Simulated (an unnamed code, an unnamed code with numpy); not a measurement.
# LiTlBr2 (invented, alpha-NaFeO2 type): hot electrons and the phonons, part 2 of 3

Wanted: frequencies and pressure of LiTlBr2 (invented, alpha-NaFeO2 type) with hot electrons and cold ions. The cell was relaxed beforehand at this level; its volume lies 1.9 % under that of the starting entry.

unnamed code; DFT PBE, scalar-relativistic, plane waves, PAW.

So far. Step 3 (Ground state, smearing width 0.05 eV, width 0.05 eV): At this level the gap is 2.30 eV on the k-mesh of the self-consistent run, which can miss the band edges. Step 5 (Self-consistent run, smearing width 0.3 eV, width 0.3 …): Against step 3 (now smearing width 0.3 eV and width 0.3 eV), the free energy moves by -0.8 meV an atom and the gap on the ground-state mesh stays at 2.31 eV. The relaxed cell has a = 4.223, c = 22.493 Å (conventional setting).

## 6. Phonons, smearing width 0.3 eV, width 0.3 eV

The geometry of step 4 again, with the smearing width changed.

Input file input.yaml:

```yaml
crystal:
  lattice:
    - [2.1117154859, 1.2191995042, 7.4977603664]
    - [-2.1117154859, 1.2191995042, 7.4977603664]
    - [0.0, -2.4383990085, 7.4977603664]
  atoms:
    - { symbol: Li, position: [1.0, 0.0, 0.0] }
    - { symbol: Tl, position: [0.5, 0.5, 0.5] }
    - { symbol: Br, position: [0.2672834057, 0.2672834057, 0.2672834057] }
    - { symbol: Br, position: [0.7327165943, 0.7327165943, 0.7327165943] }
kpoints:
  mp_grid: { grid: [9, 9, 9] }
hamiltonian:
  xc: pbe
scf:
  occupations: { method: fermi_dirac, width: 0.3 }
  n_extra_bands: 10
output:
  eigenvalues: true
phonons:
  method: dfpt
```

Run with:

```sh
$ dft run input.yaml --threads 4 --pin off --max-ram 8192MiB --backend cpu --events-out ev --progress --plain --runs-dir out
```

Numbers of over 12 decimals in the logs are rounded to 6 here.

The log of the run:

```text
[...]
Crystal: 4 atoms, lattice volume = 115.823 Å³
Basis set: ecut = 420 eV, 2239 PW (Γ), exchange–correlation on 108×108×108 points (8 copies of the dense FFT grid, shifted against one another)
Bands: 25, of which v1, the nominal top of the filled ones, is band 15 counted from 1 (14 counted from 0)
Symmetry: 12 space group operations
k-points: 205 of 729 (irreducible under 2 space group operations, time reversal used)
[...]
k-point 1: bands = [... 11 lower, 2.1221, 2.2040, 2.3162, 2.6425, 7.3213, 8.3716, 9.1896, 9.7463, ... 6 higher]
  k-point 2: bands = [... 11 lower, 1.9553, 2.1450, 2.2346, 2.8563, 7.3903, 7.7031, 9.0872, 10.0190, ... 6 higher]
  k-point 204: bands = [... 11 lower, 2.0446, 2.1737, 2.3987, 3.3490, 6.8255, 8.7207, 9.2197, 9.3533, ... 6 higher]
[...]
ASR residual: 1.633e-5 → 0.000e0 eV/Å²; symmetrization residual: 5.549e-6 eV/Å²
  ASR residual per site (eV/Å²): 6.18e-6 1.63e-5 6.17e-6 6.17e-6
[...]
[key lines of the parts left out:]
SCF converged after 9 iterations
Free energy (F): -17219.873661 eV
Fermi energy:    4.625905 eV
```

Wall time 2.2 min (4 threads of Arm Neoverse V2, shared host); peak memory 2 GiB; 8.7 min of CPU time.

Against step 4 (now smearing width 0.3 eV and width 0.3 eV), the free energy moves by -0.8 meV an atom and the gap on the ground-state mesh stays at 2.31 eV.

## 7. Self-consistent run, smearing width 0.7 eV, width 0.7 eV

Against step 5, at the same geometry, the smearing width changes.

Changes to input.yaml since step 6:

```diff
@@ -15,7 +15,8 @@
 scf:
-  occupations: { method: fermi_dirac, width: 0.3 }
+  occupations: { method: fermi_dirac, width: 0.7 }
   n_extra_bands: 10
 output:
+  forces: true
+  stress: true
   eigenvalues: true
-phonons:
-  method: dfpt
+  populations: true
```

The log of the run:

```text
[...]
Crystal: 4 atoms, lattice volume = 115.823 Å³
Basis set: ecut = 420 eV, 2239 PW (Γ), FFT grids on a1−a3, a2−a3, a3, exchange–correlation on 60×60×108 points (8 copies of the dense FFT grid, shifted against one another)
Bands: 25, of which v1, the nominal top of the filled ones, is band 15 counted from 1 (14 counted from 0)
Symmetry: 12 space group operations
[...]
k-point 2: bands = [... 11 lower, 1.8369, 2.0541, 2.1230, 2.7842, 7.4481, 7.6885, 9.1760, 9.9503, ... 6 higher]
  k-point 84: bands = [... 11 lower, 1.9280, 2.0608, 2.2805, 3.2821, 6.8004, 8.7800, 9.1670, 9.4476, ... 6 higher]
--- Löwdin populations: 4 sites ---
  site symbol       q [e]
     0     Li      2.3733
     1     Tl     12.8734
     2     Br      7.3284
     3     Br      7.3284
  spilling = 0.003215 (of n_electrons = 30.000000)
[key lines of the parts left out:]
SCF converged after 6 iterations
Free energy (F): -17220.147273 eV
Fermi energy:    4.813087 eV
P = ⅓ Tr σ = 0.3869 GPa (3.869 kbar)
```

Run time: 3.1 s. Hardware: 4 threads; peak memory 0.52 GiB.

Against step 5 (now smearing width 0.7 eV and width 0.7 eV), the free energy moves by -68.4 meV an atom, the gap on the ground-state mesh goes from 2.31 to 2.41 eV, the pressure goes from 0.00 to 0.39 GPa and the direct gap on the ground-state mesh goes from 3.05 eV to 3.10 eV. The largest force, 0.17 eV/Å, shows that the atoms would still move at this level, mesh and basis.

## 8. Phonons, smearing width 0.7 eV, width 0.7 eV

Against step 6, at the same geometry, the smearing width changes.

Changes to input.yaml since step 7:

```diff
@@ -18,5 +18,4 @@
 output:
-  forces: true
-  stress: true
   eigenvalues: true
-  populations: true
+phonons:
+  method: dfpt
```

The log of the run:

```text
[...]
Crystal: 4 atoms, lattice volume = 115.823 Å³
Basis set: ecut = 420 eV, 2239 PW (Γ), exchange–correlation on 108×108×108 points (8 copies of the dense FFT grid, shifted against one another)
Bands: 25, of which v1, the nominal top of the filled ones, is band 15 counted from 1 (14 counted from 0)
Symmetry: 12 space group operations
k-points: 205 of 729 (irreducible under 2 space group operations, time reversal used)
[...]
k-point 1: bands = [... 11 lower, 2.0028, 2.1023, 2.2009, 2.5539, 7.2957, 8.4110, 9.2597, 9.6979, ... 6 higher]
  k-point 2: bands = [... 11 lower, 1.8368, 2.0540, 2.1230, 2.7841, 7.4479, 7.6883, 9.1760, 9.9502, ... 6 higher]
  k-point 204: bands = [... 11 lower, 1.9279, 2.0608, 2.2805, 3.2820, 6.8003, 8.7799, 9.1670, 9.4476, ... 6 higher]
[...]
ASR residual: 8.423e-5 → 0.000e0 eV/Å²; symmetrization residual: 4.759e-6 eV/Å²
  ASR residual per site (eV/Å²): 3.39e-5 3.72e-5 8.42e-5 8.42e-5
[...]
[key lines of the parts left out:]
SCF converged after 9 iterations
Free energy (F): -17220.147273 eV
Fermi energy:    4.812968 eV
```

Wall time 2.9 min (4 threads); peak memory 2.1 GiB; 11 min of CPU time.

Against step 6 (now smearing width 0.7 eV and width 0.7 eV), the free energy moves by -68.4 meV an atom, the gap on the ground-state mesh goes from 2.31 to 2.41 eV and the direct gap on the ground-state mesh goes from 3.05 eV to 3.10 eV.

## 9. The series

This step: DFT PBE, scalar-relativistic, plane waves, PAW (unnamed code with numpy post-processing).

At the cell of the ground state; adiabatic phonons, no LO-TO term. Series, by row:

```csv
Fermi-Dirac width x as an electron temperature (eV),electron temperature (K),pressure change (GPa),gap between the band sets (eV),Fermi level - valence top (eV),largest force component (eV/Å),highest Γ mode (cm⁻¹),lowest optical Γ mode (cm⁻¹),lowest mode off Γ (cm⁻¹)
0.05,580,0,2.303,1.13,8.00e-4,215.1,45,-
0.3,3481,-0.001,2.306,1.192,0.006,214.3,45,-
0.7,8123,0.383,2.413,1.45,0.1732,192.9,45.1,-
```

The frequency by Fermi-Dirac width x as an electron temperature:

```csv
Fermi-Dirac width x as an electron temperature (eV),highest Γ mode (cm⁻¹),lowest optical Γ mode (cm⁻¹)
0.050,215,45
0.300,214,45
0.700,193,45.1
```

## 10. Dispersion with thermal carriers, carrier screening no

The reference: the carriers enter the force constants, but the long-range dipole term is left unscreened.

This step: DFT PBE, scalar-relativistic, plane waves, PAW (unnamed code).

input.yaml, the sections that differ from step 8:

```yaml
kpoints:
  mp_grid: { grid: [10, 10, 10] }
scf:
  occupations: { method: fermi_dirac, width: 0.2 }
  n_extra_bands: 10
phonons:
  method: dfpt
  qmesh: [2, 2, 2]
  temperatures: { t_max: 1000, t_step: 50 }
  qpath:
    path:
      - [[0.0, 0.0, 0.0], [0.5, 0.5, 0.5], [0.81570565, 0.18429435, 0.5]]
      - [[0.5, -0.18429435, 0.18429435], [0.5, 0.0, 0.0], [0.0, 0.0, 0.0], [0.34214717, -0.34214717, 0.0]]
      - [[0.65785283, 0.0, 0.34214717], [0.5, 0.0, 0.5], [0.0, 0.0, 0.0]]
    npoints: 10
# crystal, hamiltonian, output: as in step 8
```

The log of the run:

```text
Warning: phonons: the dynamical matrix that this run interpolates holds no multipole term above the dipole-dipole one, and a site of this crystal is no centre of inversion, so its interpolated transverse optical and acoustic branches and sound speeds can stay off near Gamma, and the density of states and the thermodynamics with them. What a run solves at a wave vector of phonons.qpoints, Gamma apart, where the deck admits one, is free of this, and under fd what a larger phonons.supercell samples
[...]
Crystal: 4 atoms, lattice volume = 115.823 Å³
Basis set: ecut = 420 eV, 2239 PW (Γ), exchange–correlation on 108×108×108 points (8 copies of the dense FFT grid, shifted against one another)
Bands: 25, of which v1, the nominal top of the filled ones, is band 15 counted from 1 (14 counted from 0)
Symmetry: 12 space group operations
k-points: 116 of 1000
[...]
SCF iter   1: F=—  HF=-17219.870608 eV  |F-HF|=—  |Δ(HF+E_count)|=         —  Δρ=4.80e-4  dr2=4.99e-4  ethr=1.77e-3  ⟨swp⟩=7.7  Hψ=15290  notcnv=0
[...]
SCF iter   9: F=-17219.870564 eV  HF=-17219.870564 eV  |F-HF|=0.00e0  |Δ(HF+E_count)|=  4.73e-11  Δρ=2.04e-8  dr2=8.00e-13  ethr=1.00e-12  ⟨swp⟩=11.3  Hψ=13974  notcnv=0
SCF 1 converged in 9 iterations: F = -17219.870564 eV  dr2 = 8.00e-13
[...]
SCF iter   4: F=-17219.870564 eV  HF=-17219.870564 eV  |F-HF|=3.64e-12  |Δ(HF+E_count)|=  3.27e-11  Δρ=1.07e-7  dr2=3.40e-12  ethr=1.00e-12  ⟨swp⟩=2.0  Hψ=5016  notcnv=0
SCF 2 converged in 4 iterations: F = -17219.870564 eV  dr2 = 3.40e-12
k-points: 282 of 1000 (irreducible under 2 space group operations, time reversal used)
[...]
SCF iter   5: F=-17219.870418 eV  HF=-17219.870418 eV  |F-HF|=1.46e-11  |Δ(HF+E_count)|=  1.42e-10  Δρ=7.24e-8  dr2=6.03e-12  ethr=1.00e-12  ⟨swp⟩=10.5  Hψ=35239  notcnv=0
SCF 3 converged in 5 iterations: F = -17219.870418 eV  dr2 = 6.03e-12
NSCF: frozen V_eff on 5 k-points
[...]
DFPT response loops at q = (0, 0, 0) (fractional): preconditioner auto → Kerker (q_TF=auto, 2.178 Å⁻¹) (partly filled bands, converged f_vac=0.008); β = 1.00, the filter's whole step (`scf.mixing.beta` (0.50) is not read by the response loops under this deck's `scf.mixing.preconditioner`; to damp them name `kerker` or `kerker_dos`, under which they read `scf.mixing.beta`, and type it under 1.00, their step now; both keys bind the ground state too); Broyden in place of MSR1
[...]
SCF converged after 9 iterations
Free energy (F): -17219.870564 eV
[...]
Internal energy: -17219.869300 eV  (E = F + TS)
E sigma→0 (E₀):  -17219.869932 eV
Entropy (-TS):   -0.001264 eV (-0.316 meV/atom)
Fermi energy:    4.584280 eV
[...]
--- Band table (eV; the first three rows and the last of 116) ---
  k-point 0: bands = [... 11 lower, 2.2082, 2.2082, 2.3382, 2.3382, 7.0656, 9.1913, 9.1913, 9.2158, ... 6 higher]
  k-point 1: bands = [... 11 lower, 2.1393, 2.2084, 2.3238, 2.6101, 7.2796, 8.4685, 9.1903, 9.6985, ... 6 higher]
  k-point 2: bands = [... 11 lower, 1.9935, 2.1670, 2.2583, 2.8400, 7.5710, 7.6510, 9.1176, 10.0266, ... 6 higher]
  k-point 115: bands = [... 11 lower, 2.1445, 2.4014, 2.4014, 3.4665, 6.4607, 8.8722, 9.5115, 9.5115, ... 6 higher]
--- Phonons (Γ-DFPT): 6 representative perturbations + reference (Σ response iterations 18) ---
  ASR residual: 1.787e-5 → 0.000e0 eV/Å²; symmetrization residual: 4.322e-6 eV/Å²
  ASR residual per site (eV/Å²): 4.82e-6 1.79e-5 7.00e-6 7.00e-6
[...]
Unit cell's response to a homogeneous field, on a k mesh of 10×10×10: 2 representative field directions (Σ response iterations 19)
  ε∞ (high-frequency dielectric tensor):
        4.090737     0.000000     0.000000
        0.000000     4.090737    -0.000000
       -0.000000    -0.000000     4.643904
  ε⁰ (static dielectric tensor): not given — the deck does not say what the cell's rigid motions are, and on a molecule in a box or a wire the rigid rotations would enter the sum over the modes at Γ. For a crystal or a slab, whose only rigid motions are the translations, set phonons.rigid_motions: translations.
  Born effective charges Z* (e; rows j = field, columns β = displacement):
    site 0:
         1.39721    0.00000    0.00000
         0.00000    1.39721   -0.00000
         0.00000   -0.00000    1.54001
    site 1:
         1.63396    0.00000    0.00000
         0.00000    1.63396   -0.00000
         0.00000   -0.00000    2.06626
    site 2:
        -1.51559    0.00000    0.00000
         0.00000   -1.51559    0.00000
         0.00000    0.00000   -1.80313
    site 3:
        -1.51559    0.00000   -0.00000
         0.00000   -1.51559    0.00000
         0.00000    0.00000   -1.80313
  Z* charge neutrality: 2.309e-5 e pre-enforcement
  k-mesh period / interband length: 42.2 Å / 1.67 Å = 25.29 at k = (-0.5000, -0.5000, -0.5000), direct gap 2.994 eV — 14 or more, which is no proof of convergence
  optical modes at Γ without the LO–TO term, one row a degenerate level:
      ω (cm⁻¹)  modes    IR ((D/Å)²/amu)
         45.03      2             2.2668
         46.61      1             3.9674
         61.84      2             0.0000
         97.71      2            13.9684
        112.43      1             0.0000
        215.01      1             6.2761
  optical modes at Γ + LO–TO along q̂ = [1.0000, 0.0000, 0.0000]:
      ω (cm⁻¹)  modes    IR ((D/Å)²/amu)
         45.03      1             1.1334
         46.61      1             3.9674
         54.00      1             0.0310
         61.84      2             0.0000
         97.71      1             6.9842
        112.43      1             0.0000
        212.61      1             8.0866
        215.01      1             6.2761
  optical modes at Γ + LO–TO along q̂ = [0.0000, 1.0000, 0.0000]:
      ω (cm⁻¹)  modes    IR ((D/Å)²/amu)
         45.03      1             1.1334
         46.61      1             3.9674
         54.00      1             0.0310
         61.84      2             0.0000
         97.71      1             6.9842
        112.43      1             0.0000
        212.61      1             8.0866
        215.01      1             6.2761
  optical modes at Γ + LO–TO along q̂ = [0.0000, 0.0000, 1.0000]:
      ω (cm⁻¹)  modes    IR ((D/Å)²/amu)
         45.03      2             2.2668
         61.84      2             0.0000
         97.71      2            13.9684
        106.55      1             1.2176
        112.43      1             0.0000
        278.69      1             9.0259
--- Phonons (arbitrary-q DFPT): 4 irreducible q on the 2×2×2 mesh ---
  q = [0.0000, 0.0000, 0.0000] (star 1, of the zone-centre solve; hermiticity 3.59e-6, symmetrization 2.17e-11): -0.00 -0.00 0.00 45.03 45.03 46.61 61.84 61.84 97.71 97.71 112.43 215.01
  q = [0.0000, 0.0000, -0.5000] (star 3, 9 solved perturbations on 282 of 1000 k-point pairs; hermiticity 7.14e-6, symmetrization 4.16e-13): 22.16 22.88 30.71 49.68 63.67 72.84 81.50 89.50 91.26 96.77 123.51 208.12
  q = [0.0000, -0.5000, -0.5000] (star 3, 6 solved perturbations in 2358 linear systems a pass and spin channel, the states on 504 of 1000 k-point pairs; hermiticity 3.92e-6, symmetrization 2.31e-9): 26.52 29.86 40.01 56.05 58.30 63.77 68.77 74.00 96.18 102.92 123.36 198.29
[...]
sum rule: each row above includes the acoustic sum rule's correction from the zone centre's row sums; it moved no ω² by more than (0.43 cm⁻¹)²
  mesh force constants: q→R imaginary residual 6.75e-18; ASR residual 1.787e-5 → 0.000e0 eV/Å²; symmetrization residual 2.887e-15 eV/Å²
  interpolated dispersion: 74 rows × 12 modes
  density of states and harmonic sums: on the 18×18×18 q-mesh, interpolated from the force constants of a 2×2×2 supercell (with the dipole–dipole term)
  largest difference from the sums on the solved wave vectors: F 7.26e-2 eV, S 1.05e-4 and C_V 3.22e-5 eV/K
  zero-point energy: 0.059905 eV/cell   skipped modes (ω ≤ 0): 3   left out of the sums: 4.29e-5 of the cell's modes: C_V's classical limit lies that fraction below 3 k_B per atom; for a crystal, a wire or a layer, F and S can be off by more, and a phonons.interpolated_qmesh denser along its periods is the remedy for the sampling
```

Elapsed: 15 min, on 4 threads; peak memory 3.1 GiB.

This step gave:

```yaml
free_energy: -17219.8706 eV
energy_at_zero_smearing: -17219.8699 eV
smearing_term_ts: 0.001264 eV
energy_per_atom: -4304.9675 eV
vbm_k: -0.5, -0.5, -0.5
cbm_k: 0, -0.5, -0.5
eps_static_absent: rigid_motions_undeclared
lowest_on_path: 0 cm⁻¹
zero_point_energy: 0.05990 eV/cell
unstable_on_mesh: no
share_imaginary: 0
highest_frequency: 278.7 cm⁻¹
mean_frequency: 80.5 cm⁻¹
debye_temperature_moment2: 177 K, from the second moment of the spectrum
log_mean_frequency: 66.9 cm⁻¹
gap_on_the_ground_state_mesh: 2.211 eV
```

ε∞:

```
4.09 0.00 0.00
0.00 4.09 0.00
0.00 0.00 4.64
```

Born charge (rows field, columns displacement) (e), principal values of the symmetric part by kind of site:

```csv
atom,atoms with these values,low,middle,high,mean
Li1,1,1.40,1.40,1.54,1.44
Tl2,1,1.63,1.63,2.07,1.78
Br3,2,-1.80,-1.52,-1.52,-1.61
```

In full for Tl2:

```
1.63 0.00 0.00
0.00 1.63 0.00
0.00 0.00 2.07
```

LO-TO term included. The phonon branches at the labelled points (cm⁻¹):

```csv
point,branch 1,branch 2,branch 3,branch 4,branch 9,branch 10,branch 11,branch 12
Γ,0,0,0,45,98,107,112,279
halfway,16,16,30,46,99,99,120,278
T,23,23,46,46,101,101,123,278
halfway,30,31,37,49,87,102,184,191
H2,21,34,35,62,84,124,150,156
jump to H0,21,34,35,62,84,124,150,156
halfway,25,29,32,55,85,122,123,189
L,22,23,31,50,91,97,124,208
halfway,23,24,37,51,96,97,178,209
Γ,0,0,0,45,98,112,201,226
halfway,25,27,40,46,90,98,170,204
S0,21,35,35,59,85,123,153,154
jump to S2,21,35,35,59,85,123,153,154
halfway,24,31,38,57,93,120,123,185
F,26,30,40,56,96,103,123,198
halfway,26,29,39,47,91,99,170,213
Γ,0,0,0,45,98,112,189,236
```

Tetrahedra on 18 18 18, mean over bins of 5 cm⁻¹. The phonon density of states by wavenumber; read off at these points:

wavenumber (cm⁻¹), phonon density of states (1/cm⁻¹/cell) and a bar:
```
        2      0.000 
       12      0.005 #
       22      0.091 ############
       28      0.233 ##############################
       32      0.123 ################
       42      0.030 ####
       48      0.068 #########
       58      0.154 ####################
       62      0.164 #####################
       68      0.121 ################
       78      0.109 ##############
       82      0.133 #################
       88      0.130 #################
       98      0.082 ##########
      108      0.029 ####
      118      0.015 ##
      128      0.020 ##
      138      0.018 ##
      142      0.024 ###
      152      0.013 ##
      162      0.014 ##
      172      0.019 ##
      182      0.022 ###
      192      0.025 ###
      198      0.036 #####
      202      0.031 ####
      212      0.010 #
      222      0.004 
      232      0.003 
      238      0.002 
      248      0.002 
      258      0.002 
      268      0.001 
      278      0.000
```

Harmonic. Thermo, by row:

```csv
T (K),F_vib (meV/atom),S (J/mol-atom/K),C_V (J/mol-atom/K)
0,14.98,0,0
50,12.03,14.14,16.62
100,0.95,27.64,21.8
150,-15.89,36.83,23.38
200,-36.82,43.66,24.02
250,-60.89,49.06,24.34
300,-87.5,53.51,24.52
350,-116.2,57.3,24.63
400,-146.8,60.6,24.7
450,-179,63.51,24.75
500,-212.6,66.12,24.79
550,-247.5,68.48,24.82
600,-283.5,70.64,24.84
650,-320.6,72.63,24.85
700,-358.8,74.47,24.86
750,-397.8,76.19,24.87
800,-437.7,77.8,24.88
850,-478.4,79.3,24.89
900,-519.9,80.73,24.89
950,-562.1,82.07,24.9
1000,-604.9,83.35,24.9
```

C_V, S against temperature; values in J/mol-atom/K:

```csv
temperature (K),C_V,S
0,0,0
50,16.6,14.1
100,21.8,27.6
150,23.4,36.8
200,24.0,43.7
250,24.3,49.1
300,24.5,53.5
350,24.6,57.3
400,24.7,60.6
450,24.8,63.5
500,24.8,66.1
550,24.8,68.5
600,24.8,70.6
650,24.9,72.6
700,24.9,74.5
750,24.9,76.2
800,24.9,77.8
850,24.9,79.3
900,24.9,80.7
950,24.9,82.1
1000,24.9,83.3
```

No LO-TO term; unit eigenvectors of the mass-weighted matrix. Modes at Γ, with each element's share of the kinetic energy:

```csv
mode,frequency (cm⁻¹),symmetry,Li %,Tl %,Br %
1,0.0,-,2,55,43
2,0.0,-,2,55,43
3,0.0,-,2,55,43
4,45.0,-,0,45,55
5,45.0,-,0,45,55
6,46.6,-,3,40,57
7,61.8,Eg,0,0,100
8,61.8,Eg,0,0,100
9,97.7,Eu,98,0,2
10,97.7,Eu,98,0,2
11,112.4,A1g,0,0,100
12,215.0,A2u,95,5,0
```

Displacements in mode 4 (45.0 cm⁻¹), the largest set to 1:
```
Li1 -0.40  0.00  0.00
Tl2  0.80  0.01  0.00
Br3 -1.00 -0.01  0.00
Br4 -1.00 -0.01  0.00
```

Displacements in mode 12 (215.0 cm⁻¹), the largest set to 1:
```
Li1  0.00  0.00  1.00
Tl2  0.00  0.00 -0.04
Br3  0.00  0.00  0.01
Br4  0.00  0.00  0.01
```

(Continued in part 3 of 3.)

[Launcher and loader lines and one remark on files are left out of these logs.]

[Logs are printed without paths, hosts, clocks, repeated set-up lines and the standing remarks that a program may print on its own settings, such as how far it seeks lower states.]

[Hosts, paths, dates, database ids (printed as entryN), source tags and the programs' standing remarks are cut or masked in the printed files.]
